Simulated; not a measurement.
**MoI2 (1T sheet): how robust is the cRPA U?**

What does U in MoI2 (1T sheet) depend on besides the window?

Program: an electronic-structure code. Level of theory: constrained RPA on PBE, plane waves, PAW. Results are calculated unless marked as measured.

Most raw output is cut from this account.

## (1) Starting point

The cell holds 3 atoms: 1 Mo and 2 I. Its edges and angles: a = 3.762 Å, b = 3.762 Å, c = 30.818 Å, α = 90.0°, β = 90.0°, γ = 120.0°. Vacuum lies along c.

The structure was relaxed with PBE. The structure was generated from a model, not taken from a measurement. The runs that relaxed it are not among those shown. The program's search for lower electronic states was switched off, so nothing shows that the state found is the lowest. Spin-orbit coupling is left out unless a step names it. The default PAW set here is soft_2. Its files were made with PBE. The Coulomb interaction is cut off across the vacuum.

## (2) Base: Mo t2g, bands v2 to c1, 6×6×1 mesh, medium accuracy

Constrained RPA screens the interaction with every transition except those inside the target bands, which a later many-body model would treat itself.

Contents of input.yaml:

```yaml
crystal:
  lattice:
    - [0.0, 2.66001038, 2.66001038]
    - [2.66001038, -2.66001038, 0.0]
    - [17.79295725, 17.79295725, -17.79295725]
  atoms:
    - { symbol: Mo, position: [0.0, 0.0, 0.3165189061] }
    - { symbol: I, position: [0.3333333333, 0.6666666667, 0.3739443148] }
    - { symbol: I, position: [0.6666666667, 0.3333333333, 0.2590934973] }
  periodic: [true, true, false]
kpoints:
  mp_grid: { grid: [6, 6, 1] }
hamiltonian:
  xc: pbe
scf:
  occupations: { method: gaussian, width: 0.08 }
  n_extra_bands: 19
  max_iter: 150
  lower_state_search: "off"
output:
  crpa:
    kmesh: [6, 6, 1]
    target_bands: [v2, c1]
    projections: [{ species: Mo, l: d, shell: 4, orbitals: [dxz, dyz, dxy] }]
  local_orbitals:
    kmesh: [12, 12, 1]
    orbitals: [{ species: Mo, l: d, shell: 4, orbitals: [dxz, dyz, dxy] }]
    window: { bands: [v2, c1] }
    seedname: lo
```

Run with:

```console
$ dft run input.yaml --threads 4 --pin off --max-ram 14745MiB --backend cpu --events-out ev --progress --plain --runs-dir out
```

The job ended after 4.4 min (4 threads of Arm Neoverse V1, shared host; peak memory 2 GiB; 17 min of CPU time).

This step gave:

```yaml
u: 2.513 eV
u_prime_inter_orbital: 1.944 eV
j: 0.2630 eV
bare_v: 10.70 eV
bare_j: 0.3880 eV
stated_bound_on_u: 0.009236 eV
u_over_bare_v: 0.2349
electrons_in_the_window: 4.000
head_of_the_constrained_inverse_dielectric_matrix: 0.5219
least_eigenvalue_of_the_projection_s_overlap: 0.6826
target_functions: 3
bands_in_the_sums: 50
r_m_s_miss_of_the_model_bands: 0.004602 eV
width_of_the_target_bands: 2.379 eV
weight_of_the_projected_orbitals_in_the_window: 0.8494
```

On the Mo t2g shell, screening brings the on-site interaction from 10.7 eV down to U = 2.51 eV.

## (3) Changed: 3×3×1 mesh

input.yaml, as its differences from that of step 2:

```diff
@@ -21,9 +21,4 @@
   crpa:
-    kmesh: [6, 6, 1]
+    kmesh: [3, 3, 1]
     target_bands: [v2, c1]
     projections: [{ species: Mo, l: d, shell: 4, orbitals: [dxz, dyz, dxy] }]
-  local_orbitals:
-    kmesh: [12, 12, 1]
-    orbitals: [{ species: Mo, l: d, shell: 4, orbitals: [dxz, dyz, dxy] }]
-    window: { bands: [v2, c1] }
-    seedname: lo
```

It took 63 s on 4 threads; peak memory 1.9 GiB; 4 min of CPU time.

This step gave:

- U: 2.882 eV
- U prime (inter-orbital): 2.300 eV
- J: 0.2714 eV
- bare V: 11.05 eV
- bare J: 0.4002 eV
- stated bound on U: 0.01290 eV
- U over bare V: 0.2608
- electrons in the window: 4.000
- head of the constrained inverse dielectric matrix: 0.5797
- least eigenvalue of the projection's overlap: 0.7763
- target functions: 3
- bands in the sums: 50
- width of the target bands: 2.379 eV
- weight of the projected orbitals in the window: 0.8494

On the Mo t2g shell, screening brings the on-site interaction from 11.0 eV down to U = 2.88 eV.

## (4) Changed: sums over states

input.yaml, as its differences from that of step 3:

```diff
@@ -21,4 +21,7 @@
   crpa:
-    kmesh: [3, 3, 1]
+    kmesh: [6, 6, 1]
     target_bands: [v2, c1]
     projections: [{ species: Mo, l: d, shell: 4, orbitals: [dxz, dyz, dxy] }]
+    accuracy: sum_over_states
+    n_empty_bands: 24
+    ecut_chi: 250
```

Elapsed: 48 s, on 4 threads; peak memory 1.4 GiB.

This variant gives U = 2.68 eV against 2.51 eV. It is a finite sum over empty states with no bound on its error and stays out of the table below.

## (5) Changed: accuracy low

input.yaml, as its differences from that of step 4:

```diff
@@ -24,4 +24,2 @@
     projections: [{ species: Mo, l: d, shell: 4, orbitals: [dxz, dyz, dxy] }]
-    accuracy: sum_over_states
-    n_empty_bands: 24
-    ecut_chi: 250
+    accuracy: low
```

Run time: 2.9 min. Hardware: 4 threads; peak memory 2 GiB.

This step gave:

```yaml
u: 2.498 eV
u_prime_inter_orbital: 1.932 eV
j: 0.2610 eV
bare_v: 10.70 eV
bare_j: 0.3880 eV
stated_bound_on_u: 0.07219 eV
u_over_bare_v: 0.2335
electrons_in_the_window: 4.000
head_of_the_constrained_inverse_dielectric_matrix: 0.5219
least_eigenvalue_of_the_projection_s_overlap: 0.6826
target_functions: 3
bands_in_the_sums: 50
width_of_the_target_bands: 2.379 eV
weight_of_the_projected_orbitals_in_the_window: 0.8494
```

On the Mo t2g shell, screening brings the on-site interaction from 10.7 eV down to U = 2.50 eV.

## (6) Changed: strain +1.5%

The cell differs from the one that the last finished run ended in (a 3.762 → 3.818 Å, b 3.762 → 3.818 Å).

input.yaml, the sections that differ from step 5:

```yaml
crystal:
  lattice:
    - [0.0, 2.6999105357, 2.6999105357]
    - [2.6999105357, -2.6999105357, 0.0]
    - [17.79295725, 17.79295725, -17.79295725]
  atoms:
    - { symbol: Mo, position: [0.0, 0.0, 0.3165189061] }
    - { symbol: I, position: [0.3333333333, 0.6666666667, 0.3739443148] }
    - { symbol: I, position: [0.6666666667, 0.3333333333, 0.2590934973] }
  periodic: [true, true, false]
output:
  crpa:
    kmesh: [6, 6, 1]
    target_bands: [v2, c1]
    projections: [{ species: Mo, l: d, shell: 4, orbitals: [dxz, dyz, dxy] }]
  local_orbitals:
    kmesh: [12, 12, 1]
    orbitals: [{ species: Mo, l: d, shell: 4, orbitals: [dxz, dyz, dxy] }]
    window: { bands: [v2, c1] }
    seedname: lo
# kpoints, hamiltonian, scf: as in step 5
```

Run time: 4.5 min. Hardware: 4 threads; peak memory 2.1 GiB; 17 min of CPU time.

Numbers from this step:

| Property | Result |
| --- | --- |
| U | 2.565 eV |
| U prime (inter-orbital) | 1.985 eV |
| J | 0.2680 eV |
| bare V | 10.84 eV |
| bare J | 0.3958 eV |
| stated bound on U | 0.009690 eV |
| U over bare V | 0.2367 |
| electrons in the window | 4.000 |
| head of the constrained inverse dielectric matrix | 0.5324 |
| least eigenvalue of the projection's overlap | 0.7039 |
| target functions | 3 |
| bands in the sums | 50 |
| r.m.s. miss of the model bands | 0.003204 eV |
| width of the target bands | 2.199 eV |
| weight of the projected orbitals in the window | 0.8601 |

On the Mo t2g shell, screening brings the on-site interaction from 10.8 eV down to U = 2.57 eV.

## (7) Side by side

Times are wall times on 4 threads of Arm Neoverse V1, shared host, good to a factor of about two.

```tsv
run	bare V (eV)	U (eV)	J (eV)	bound on U (eV)	width (eV)	time
target window	10.70	2.513	0.263	0.0092	2.38	4.4 min
3×3×1 mesh	11.05	2.882	0.271	0.0129	2.38	63 s
accuracy low	10.70	2.498	0.261	0.0722	2.38	2.9 min
strain +1.5%	10.84	2.565	0.268	0.0097	2.20	4.5 min
```

## (8) Outcome

```yaml
target_window: U 2.51 eV, J 0.26 eV
3x3x1_mesh: U 2.88 eV, J 0.27 eV
accuracy_low: U 2.50 eV, J 0.26 eV
strain_plus_1p5: U 2.57 eV, J 0.27 eV
```

**Reading.** 3×3×1 mesh moves U by +0.37 eV at 0.23 times the time. Accuracy low moves U by −0.02 eV (within the solver's bounds, for the mean over orbitals). Strain +1.5% moves U by +0.05 eV. The printed bound covers the solver alone, not the mesh, and no denser mesh than the base was run. The parent state is non-magnetic and the interaction static (zero frequency); U depends on the window and the orbitals, so it belongs to this model alone.

[Paths, hosts, dates, memory and timing lines, banners, echoed tables and standing remarks are left out of the program output.]

[Logs are printed without paths, hosts, clocks, repeated set-up lines and the standing remarks that a program may print on its own settings, such as how far it seeks lower states.]

[Runs of the session that timed out or met a known fault of the program may be left out.]

[Hosts, paths, dates, database ids (printed as entryN), source tags and the programs' standing remarks are cut or masked in the printed files.]
